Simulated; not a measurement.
# Honeycomb SbBi monolayer in a perpendicular field

What dipole does a perpendicular field induce in the honeycomb SbBi monolayer, and does the gap follow? A positive field points along +c.

Method: plane-wave DFT, PBE-D3(BJ), built-in PAW (set soft_1); PAW set soft_1.

### Step 1. The structure

The cell holds 2 atoms: 1 Bi and 1 Sb. Its edges and angles: a = 4.240 Å, b = 4.240 Å, c = 34.390 Å, α = 90.0°, β = 90.0°, γ = 120.0°. Vacuum lies along c.

### Step 2. Relaxation

The starting cell is a guess, so the in-plane lattice and the atoms are relaxed first, with the slab cut off from its images along the normal.

Input file input.yaml:

```yaml
crystal:
  lattice:
    - [4.24, 0.0, 0.0]
    - [-2.12, 3.671947712, 0.0]
    - [0.0, 0.0, 34.3900000011]
  atoms:
    - { symbol: Bi, position: [0.6666666667, 0.3333333333, 0.4754289037] }
    - { symbol: Sb, position: [0.3333333333, 0.6666666667, 0.5245710963] }
  periodic: [true, true, false]
kpoints:
  mp_grid: { grid: [12, 12, 1] }
hamiltonian:
  xc: pbe
  dispersion: d3bj
  pseudopotentials: { kind: paw, paw: { folder: soft_1 } }
scf:
  occupations: { method: fermi_dirac, width: 0.05 }
  convergence: { dr2_threshold: 1.0e-09 }
relax:
  f_tol: 0.004
  max_steps: 90
  cell: {}
output:
  write_potential: true
  write_density: true
  volumetric_format: npy
```

Run with:

```
$ dft run input.yaml --threads 2 --pin off --max-ram 3072MiB --backend cpu --events-out ev --progress --plain --runs-dir out
```

Numbers of over 12 decimals in the logs are rounded to 6 here.

Output:

```text
Warning: relax.cell: scf.convergence.dr2_threshold = 1e-9 eV is looser than the 1.46352778893e-10 eV advised for a relaxation that steers and ends on the stress (1e-10 eV for each atom of the cell: 2, times the square of relax.cell.stress_2d_tol = 0.05 N/m over 11.7 Å (the atoms' height at the walk's start and 5 Å past either face), 4.277e-2 GPa, over a crystal's default 0.05). What an SCF threshold leaves in a stress goes as its square root, and in the free energy as the threshold itself, and one threshold admits the most on a small cell: [figures from the program's tests cut] Set scf.convergence.dr2_threshold to 1.46352778893e-10 eV or tighter. [rest of the remark cut]
Engine: dft, aarch64-unknown-linux-gnu
Pseudopotentials: kind: paw
Pseudopotential: Bi, paw, valence charge 15, recommended cutoff 420 eV (normal), soft_1/Bi.paw
Pseudopotential: Sb, paw, valence charge 15, recommended cutoff 420 eV (normal), soft_1/Sb.paw
Functional definition: PBE
  parameter kappa = 0.804
  parameter beta = 0.066725
  exchange = pbe_x(kappa = kappa, mu = beta*pi^2/3)
  correlation = pbe_c(beta = beta)
Crystal: 2 atoms, lattice volume = 535.420 Å³
Basis set: ecut = 420 eV, 10453 PW (Γ), exchange–correlation on 60×60×480 points (8 copies of the dense FFT grid, shifted against one another)
Bands: 19, of which v1, the nominal top of the filled ones, is band 15 counted from 1 (14 counted from 0)
Symmetry: 6 space group operations
Space group: P3m1 (ITA 156), of the structure as read, at distance tolerance 8.1e-5 Å
k-points: 19 of 144 (time reversal used)
Non-local potential: Bi, projectors of the file, l = 0: 2, l = 1: 2, l = 2: 2, l = 3: 1
Non-local potential: Sb, projectors of the file, l = 0: 2, l = 1: 2, l = 2: 2, l = 3: 1
PAW form: soft (Blöchl's): semilocal exchange-correlation on the pseudo side does not see the compensation charge
PAW one-centre angular grid: Bi, 590 points (default); XC on 64 Gauss nodes
PAW one-centre angular grid: Sb, 590 points (default); XC on 64 Gauss nodes
Initial density: superposition of atomic densities (neutral atoms: chi_scale 0, normalization atom)
Initial wavefunctions: pseudopotential atomic-orbital guess
Functional: x = pbe(κ = 0.804, μ = 0.219515), c = pbe(β = 0.066725)
iter 1 solved again at ethr=1.78e-3 eV; its pass at ethr=3.10e-3 eV (dr2=5.35e-1 eV) is discarded
SCF iter   1: F=—  HF=-18884.119735 eV  |F-HF|=—  |Δ(HF+E_count)|=         —  Δρ=6.47e-3  dr2=5.48e-1  ethr=1.78e-3  ⟨swp⟩=1.3  Hψ=3536  notcnv=0
preconditioner: auto → Resta (q_TF=auto, 1.688 Å⁻¹)  ε∞=1.4  [insulator: Δε(μ)=1.058 eV  Ē_g=7.793 eV  σ=0.050 eV  W_gap=1.00  n_scr=18 (ndim 8)  ℏωp=5.0 eV  f_vac=0.807  D(μ)=0.00/eV (n_scr^D=0)  ε∞_Penn≈1.4  vacuum switching on, ρ_ref=4.4e-3 e/Å³]
SCF iter   2: F=—  HF=-18884.238397 eV  |F-HF|=—  |Δ(HF+E_count)|=   1.19e-1  Δρ=5.75e-3  dr2=1.90e0  ethr=1.78e-3  ⟨swp⟩=5.1  Hψ=1163  notcnv=0  recentre
SCF iter   3: F=—  HF=-18884.077476 eV  |F-HF|=—  |Δ(HF+E_count)|=   1.61e-1  Δρ=4.39e-3  dr2=2.69e-1  ethr=1.78e-3  ⟨swp⟩=4.5  Hψ=832  notcnv=0
SCF iter   4: F=—  HF=-18884.050893 eV  |F-HF|=—  |Δ(HF+E_count)|=   2.66e-2  Δρ=2.46e-3  dr2=3.33e-2  ethr=8.96e-4  ⟨swp⟩=2.5  Hψ=643  notcnv=0
SCF iter   5: F=—  HF=-18884.048289 eV  |F-HF|=—  |Δ(HF+E_count)|=   2.60e-3  Δρ=3.79e-4  dr2=1.49e-3  ethr=1.11e-4  ⟨swp⟩=4.0  Hψ=738  notcnv=0
SCF iter   6: F=—  HF=-18884.048113 eV  |F-HF|=—  |Δ(HF+E_count)|=   1.77e-4  Δρ=1.48e-4  dr2=8.44e-5  ethr=4.98e-6  ⟨swp⟩=2.8  Hψ=548  notcnv=0
SCF iter   7: F=—  HF=-18884.048148 eV  |F-HF|=—  |Δ(HF+E_count)|=   3.51e-5  Δρ=4.34e-5  dr2=8.06e-6  ethr=2.81e-7  ⟨swp⟩=3.2  Hψ=646  notcnv=0
SCF iter   8: F=—  HF=-18884.048145 eV  |F-HF|=—  |Δ(HF+E_count)|=   2.73e-6  Δρ=8.60e-6  dr2=4.90e-7  ethr=2.69e-8  ⟨swp⟩=2.9  Hψ=621  notcnv=0
SCF iter   9: F=—  HF=-18884.048065 eV  |F-HF|=—  |Δ(HF+E_count)|=   8.02e-5  Δρ=1.80e-6  dr2=2.13e-8  ethr=1.63e-9  ⟨swp⟩=3.3  Hψ=668  notcnv=0
SCF iter  10: F=—  HF=-18884.048065 eV  |F-HF|=—  |Δ(HF+E_count)|=   1.95e-8  Δρ=4.13e-7  dr2=2.01e-9  ethr=7.11e-11  ⟨swp⟩=3.3  Hψ=761  notcnv=0
SCF iter  11: F=-18884.048065 eV  HF=-18884.048065 eV  |F-HF|=6.91e-10  |Δ(HF+E_count)|=  9.31e-10  Δρ=2.49e-7  dr2=7.68e-10  ethr=3.33e-12  ⟨swp⟩=11.6  Hψ=2652  notcnv=0
SCF 1 converged in 11 iterations: F = -18884.048065 eV  dr2 = 7.68e-10
  greatest PAW one-centre occupation: 0.996 electrons in one spin orbital (limit 2), on the Sb atom at site 1 (counted from 0), in its partial waves of l = 2
relax step   1: F+E_penalty+E_count = -18884.04806478 eV  Δ(F+E_penalty+E_count) = +0.000e0 eV  max|allowed force component| = 1.127e-1 eV/Å  Δτ_max = 0.0000 Å  P = -0.594 N/m  Ω = 535.420 Å³  fix = [c, alpha, beta]  reactions: c -0.000 N/m  (11 SCF iters, accepted)
Crystal: 2 atoms, lattice volume = 529.007 Å³
Basis set: ecut = 420 eV, 10273 PW (Γ), exchange–correlation on 60×60×480 points (8 copies of the dense FFT grid, shifted against one another)
Initial density: handed on by an earlier stage of this run
Initial wavefunctions: those handed on with the density
iter 1 solved again at ethr=1.71e-6 eV; its pass at ethr=3.10e-3 eV (dr2=5.14e-4 eV) is discarded
SCF iter   1: F=—  HF=-18884.052240 eV  |F-HF|=—  |Δ(HF+E_count)|=         —  Δρ=2.38e-4  dr2=4.77e-4  ethr=1.71e-6  ⟨swp⟩=3.4  Hψ=2948  notcnv=0
preconditioner: auto → Resta (q_TF=auto, 1.691 Å⁻¹)  ε∞=1.4  [insulator: Δε(μ)=1.004 eV  Ē_g=7.926 eV  σ=0.050 eV  W_gap=1.00  n_scr=18 (ndim 8)  ℏωp=5.1 eV  f_vac=0.816  D(μ)=0.00/eV (n_scr^D=0)  ε∞_Penn≈1.4  vacuum switching on, ρ_ref=4.6e-3 e/Å³]
SCF iter   2: F=—  HF=-18884.052151 eV  |F-HF|=—  |Δ(HF+E_count)|=   8.85e-5  Δρ=1.25e-4  dr2=1.72e-4  ethr=1.59e-6  ⟨swp⟩=3.0  Hψ=702  notcnv=0
SCF iter   3: F=—  HF=-18884.052231 eV  |F-HF|=—  |Δ(HF+E_count)|=   8.01e-5  Δρ=1.21e-4  dr2=9.25e-4  ethr=5.73e-7  ⟨swp⟩=3.4  Hψ=681  notcnv=0  recentre
SCF iter   4: F=—  HF=-18884.052140 eV  |F-HF|=—  |Δ(HF+E_count)|=   9.06e-5  Δρ=3.49e-5  dr2=1.26e-5  ethr=5.73e-7  ⟨swp⟩=3.1  Hψ=537  notcnv=0
SCF iter   5: F=—  HF=-18884.052139 eV  |F-HF|=—  |Δ(HF+E_count)|=   1.24e-6  Δρ=7.12e-6  dr2=2.36e-7  ethr=4.20e-8  ⟨swp⟩=2.5  Hψ=503  notcnv=0
SCF iter   6: F=—  HF=-18884.052064 eV  |F-HF|=—  |Δ(HF+E_count)|=   7.47e-5  Δρ=2.15e-6  dr2=2.15e-8  ethr=7.88e-10  ⟨swp⟩=3.2  Hψ=788  notcnv=0
SCF iter   7: F=—  HF=-18884.052064 eV  |F-HF|=—  |Δ(HF+E_count)|=   5.69e-9  Δρ=5.31e-7  dr2=1.29e-9  ethr=7.18e-11  ⟨swp⟩=2.6  Hψ=699  notcnv=0
SCF iter   8: F=-18884.052064 eV  HF=-18884.052064 eV  |F-HF|=2.87e-10  |Δ(HF+E_count)|=   1.53e-9  Δρ=1.06e-7  dr2=5.89e-11  ethr=3.33e-12  ⟨swp⟩=11.3  Hψ=2501  notcnv=0
SCF 2 converged in 8 iterations: F = -18884.052064 eV  dr2 = 5.89e-11
relax step   2: F+E_penalty+E_count = -18884.05206449 eV  Δ(F+E_penalty+E_count) = -4.000e-3 eV  max|allowed force component| = 1.601e-1 eV/Å  Δτ_max = 0.0118 Å  P = -0.163 N/m  Ω = 529.007 Å³  energy of the carried Pulay correction = +7.265e-5 eV  fix = [c, alpha, beta]  reactions: c -0.000 N/m  (8 SCF iters, accepted)
Crystal: 2 atoms, lattice volume = 522.445 Å³
Basis set: ecut = 420 eV, 10069 PW (Γ), exchange–correlation on 60×60×480 points (8 copies of the dense FFT grid, shifted against one another)
iter 1 solved again at ethr=2.26e-6 eV; its pass at ethr=3.10e-3 eV (dr2=6.79e-4 eV) is discarded
SCF iter   1: F=—  HF=-18884.056223 eV  |F-HF|=—  |Δ(HF+E_count)|=         —  Δρ=2.45e-4  dr2=6.97e-4  ethr=2.26e-6  ⟨swp⟩=3.2  Hψ=2989  notcnv=0
preconditioner: auto → Resta (q_TF=auto, 1.695 Å⁻¹)  ε∞=1.4  [insulator: Δε(μ)=1.017 eV  Ē_g=7.809 eV  σ=0.050 eV  W_gap=1.00  n_scr=18 (ndim 8)  ℏωp=5.1 eV  f_vac=0.814  D(μ)=0.00/eV (n_scr^D=0)  ε∞_Penn≈1.4  vacuum switching on, ρ_ref=4.4e-3 e/Å³]
SCF iter   2: F=—  HF=-18884.056013 eV  |F-HF|=—  |Δ(HF+E_count)|=   2.10e-4  Δρ=1.33e-4  dr2=1.25e-4  ethr=2.26e-6  ⟨swp⟩=3.1  Hψ=723  notcnv=0
SCF iter   3: F=—  HF=-18884.056049 eV  |F-HF|=—  |Δ(HF+E_count)|=   3.56e-5  Δρ=1.03e-4  dr2=5.26e-4  ethr=4.15e-7  ⟨swp⟩=3.4  Hψ=712  notcnv=0  recentre
SCF iter   4: F=—  HF=-18884.056002 eV  |F-HF|=—  |Δ(HF+E_count)|=   4.66e-5  Δρ=5.78e-5  dr2=2.69e-5  ethr=4.15e-7  ⟨swp⟩=2.2  Hψ=429  notcnv=0
SCF iter   5: F=—  HF=-18884.056003 eV  |F-HF|=—  |Δ(HF+E_count)|=   1.48e-6  Δρ=6.80e-6  dr2=2.20e-7  ethr=8.97e-8  ⟨swp⟩=2.1  Hψ=434  notcnv=0
SCF iter   6: F=—  HF=-18884.055927 eV  |F-HF|=—  |Δ(HF+E_count)|=   7.61e-5  Δρ=1.50e-6  dr2=1.82e-8  ethr=7.32e-10  ⟨swp⟩=3.3  Hψ=802  notcnv=0
SCF iter   7: F=-18884.055927 eV  HF=-18884.055927 eV  |F-HF|=3.89e-10  |Δ(HF+E_count)|=  2.66e-10  Δρ=3.93e-7  dr2=6.96e-10  ethr=3.33e-12  ⟨swp⟩=10.2  Hψ=3077  notcnv=0
SCF 3 converged in 7 iterations: F = -18884.055927 eV  dr2 = 6.96e-10
relax step   3: F+E_penalty+E_count = -18884.05592723 eV  Δ(F+E_penalty+E_count) = -3.863e-3 eV  max|allowed force component| = 2.965e-2 eV/Å  Δτ_max = 0.0130 Å  P = -0.058 N/m  Ω = 522.445 Å³  energy of the carried Pulay correction = +1.479e-4 eV  fix = [c, alpha, beta]  reactions: c -0.000 N/m  (7 SCF iters, accepted)
[...]
relax step   4: F+E_penalty+E_count = -18884.05619500 eV  Δ(F+E_penalty+E_count) = -2.678e-4 eV  max|allowed force component| = 2.681e-5 eV/Å  Δτ_max = 0.0037 Å  P = +0.003 N/m  Ω = 519.928 Å³  energy of the carried Pulay correction = +1.770e-4 eV  fix = [c, alpha, beta]  reactions: c +0.000 N/m  (7 SCF iters, accepted)
Initial wavefunctions: pseudopotential atomic-orbital guess (no wavefunctions were taken with the density)
iter 1 solved again at ethr=1.26e-6 eV; its pass at ethr=3.10e-3 eV (dr2=3.77e-4 eV) is discarded
SCF iter   1: F=—  HF=-18884.056100 eV  |F-HF|=—  |Δ(HF+E_count)|=         —  Δρ=1.01e-5  dr2=2.14e-7  ethr=1.26e-6  ⟨swp⟩=4.9  Hψ=4202  notcnv=0
eigensolver tolerance schedule: the retry pair's looser diagonalisation over-reported the residual by 1756.79 of it (diagonalisation noise at 2.47 of the residual, at the tolerance the schedule requests for it); recorded, not acted on — ethr = c·dr2/N_el stays at c = 1.0e-1
preconditioner: auto → Resta (q_TF=auto, 1.696 Å⁻¹)  ε∞=1.4  [insulator: Δε(μ)=1.003 eV  Ē_g=7.806 eV  σ=0.050 eV  W_gap=1.00  n_scr=18 (ndim 8)  ℏωp=5.1 eV  f_vac=0.815  D(μ)=0.00/eV (n_scr^D=0)  ε∞_Penn≈1.4  vacuum switching on, ρ_ref=4.4e-3 e/Å³]
SCF iter   2: F=—  HF=-18884.056024 eV  |F-HF|=—  |Δ(HF+E_count)|=   7.63e-5  Δρ=5.20e-6  dr2=7.87e-8  ethr=7.14e-10  ⟨swp⟩=5.2  Hψ=1167  notcnv=0
SCF iter   3: F=—  HF=-18884.056024 eV  |F-HF|=—  |Δ(HF+E_count)|=   1.78e-9  Δρ=2.69e-6  dr2=1.29e-7  ethr=2.62e-10  ⟨swp⟩=3.3  Hψ=787  notcnv=0
SCF iter   4: F=—  HF=-18884.056024 eV  |F-HF|=—  |Δ(HF+E_count)|=   1.48e-8  Δρ=2.06e-6  dr2=2.28e-7  ethr=2.62e-10  ⟨swp⟩=3.2  Hψ=650  notcnv=0
SCF iter   5: F=—  HF=-18884.056024 eV  |F-HF|=—  |Δ(HF+E_count)|=   1.98e-8  Δρ=6.47e-7  dr2=6.39e-9  ethr=2.62e-10  ⟨swp⟩=1.9  Hψ=401  notcnv=0
SCF iter   6: F=-18884.056024 eV  HF=-18884.056024 eV  |F-HF|=1.24e-10  |Δ(HF+E_count)|=  6.26e-10  Δρ=1.50e-7  dr2=1.81e-10  ethr=3.33e-12  ⟨swp⟩=13.9  Hψ=3370  notcnv=0
SCF 5 converged in 6 iterations: F = -18884.056024 eV  dr2 = 1.81e-10
relax step   5: F+E_penalty+E_count = -18884.05602399 eV  Δ(F+E_penalty+E_count) = +1.710e-4 eV  max|allowed force component| = 5.785e-5 eV/Å  Δτ_max = 0.0000 Å  P = +0.002 N/m  Ω = 519.928 Å³  fix = [c, alpha, beta]  reactions: c +0.000 N/m  stress off target by 2.18e-3 N/m on what of the cell is left free  SCF on the basis re-selected at this cell (its energy is not comparable with the rows above)  (6 SCF iters)
basis re-selected at this cell: Δ(F+E_penalty+E_count) = +1.710e-4 eV, ΔP = -0.000 N/m vs the last step (what re-selecting the basis moved, of the pressure what is left beyond the Pulay correction that the steps carried, after the strain that the cell walked since its last selection, with what the two solves' SCF thresholds leave and, on support functions, any second-order correction that the steps lacked; it is no m [...]
SCF converged after 6 iterations
Free energy (F): -18884.056024 eV
Harris-Foulkes:  -18884.056024 eV  (|F-HF|=1.24e-10)
Internal energy: -18884.056021 eV  (E = F + TS)
E sigma→0 (E₀):  -18884.056022 eV
Entropy (-TS):   -0.000003 eV (-0.002 meV/atom)
Fermi energy:    -3.882201 eV
--- Per-component energies (eV) ---
  E_band       = -690.179422
  E_kinetic    = 416.029910
  E_local      = -43225.684322  (includes V_loc(G=0)·N_el)
  E_nonlocal   = 797.578630
  E_hartree    = 21096.919453
  E_xc         = -249.043105
  E_vxc        = -219.886670  (∫ρ·V_xc dr)
  E_paw        = -15207.201304  (= ΣΔE_a)
  E_vpaw       = -652.056112  (= ΣTr[D̂ρ^β])
  E_aug_tail   = 0.000354  (compensation charges beyond the density's cutoff)
  E_ewald      = 17487.804356
  E_disp       = -0.459993  (pairwise vdW)
  E_smearing   = -0.000003  (= −TS)
  E_closure    = -0.000000  (closes the sum)
  Σ components = -18884.056024   (vs F -18884.056024, Δ=0.00e0)
--- Forces (eV/Å), atoms counted from 1 ---
  atom   1  Bi     0.00000000    -0.00000000    -0.00005847
  atom   2  Sb    -0.00000000     0.00000000     0.00005723
  max |Σ_I F_I| component: 1.24e-6 eV/Å
--- 2D stress c σ (N/m, compression-positive) ---
        0.002180      -0.000000       0.000000
       -0.000000       0.002180      -0.000000
        0.000000      -0.000000       0.000000
  P = ½ c Tr σ = 0.0022 N/m
--- Band table (eV; the first three rows and the last of 19) ---
  k-point 0: bands = [... 11 lower, -11.7077, -5.2523, -4.3462, -4.3462, -3.3288, -1.6792, -1.6792, -0.6380]
  k-point 1: bands = [... 11 lower, -11.7120, -5.2231, -5.1293, -4.5131, -2.7505, -1.8624, -1.5336, -0.5312]
  k-point 2: bands = [... 11 lower, -11.7482, -6.1702, -5.1660, -4.8859, -2.9108, -1.5070, -1.2575, -0.2649]
  k-point 18: bands = [... 11 lower, -12.8880, -7.8353, -6.4780, -6.3326, -3.0910, -1.1581, -1.1524, 1.8667]
  the weakly bound empty levels are not read free of the cell's end (no_gap_told)
--- Relaxed structure (4 steps of the walk, 4 accepted, 1 SCFs on fresh bases) ---
  F+E_penalty+E_count = -18884.05602399 eV   max|allowed force component| = 5.785e-5 eV/Å   (the final SCF, on the basis selected at the relaxed cell)
  cell:  # Å, volume = 519.9280 Å³
    - [4.178209, 0, 0]
    - [-2.089105, 3.618435, 0]
    - [0, 0, 34.3900000011]
  atoms:
    - { symbol: Bi, position: [0.666667, 0.333333, 0.475286] }
    - { symbol: Sb, position: [0.333333, 0.666667, 0.524714] }
```

It took 37 s on 2 threads of Arm Neoverse V2, shared host; peak memory 0.69 GiB.

Relaxation path:

| step | energy less that of the first step (eV) | largest force component (eV/Å) | volume (Å³) |
| --- | --- | --- | --- |
| 1 | 0.0000 | 0.1127 | 535.42 |
| 2 | -0.0040 | 0.1601 | 529.01 |
| 3 | -0.0079 | 0.0296 | 522.44 |
| 4 | -0.0081 | 0.0000 | 519.93 |
| 5* | -0.0080 | 0.0001 | 519.93 |

Relaxation steps marked * repeat the geometry before them on a plane-wave basis chosen anew for their cell, so energy and pressure can jump there.

Forces are held to the 6 operations that the run works with; a distortion that breaks them can't arise in this run.

| cell as run | before | after | change |
| --- | --- | --- | --- |
| a (Å) | 4.240 | 4.178 | -1.5 % |
| b (Å) | 4.240 | 4.178 | -1.5 % |

Final coordinates:

```xyz
2
Lattice="4.1782 0.0000 0.0000 -2.0891 3.6184 0.0000 0.0000 0.0000 34.3900" Properties=species:S:1:pos:R:3
Bi    2.0891    1.2061   16.3451
Sb    0.0000    2.4123   18.0449
```

The lattice constant a goes from 4.240 to 4.178 Å.

(Part 1 of 2 ends here.)

[Logs are printed without paths, hosts, clocks, repeated set-up lines and the standing remarks that a program may print on its own settings, such as how far it seeks lower states.]

[Hosts, paths, dates, database ids (printed as entryN), source tags and the programs' standing remarks are cut or masked in the printed files.]

[Maps of the electrostatic potential energy from the program leave out the sawtooth potential of an applied field or a dipole correction, so their vacuum need not be flat; planar profiles and work functions include it.]
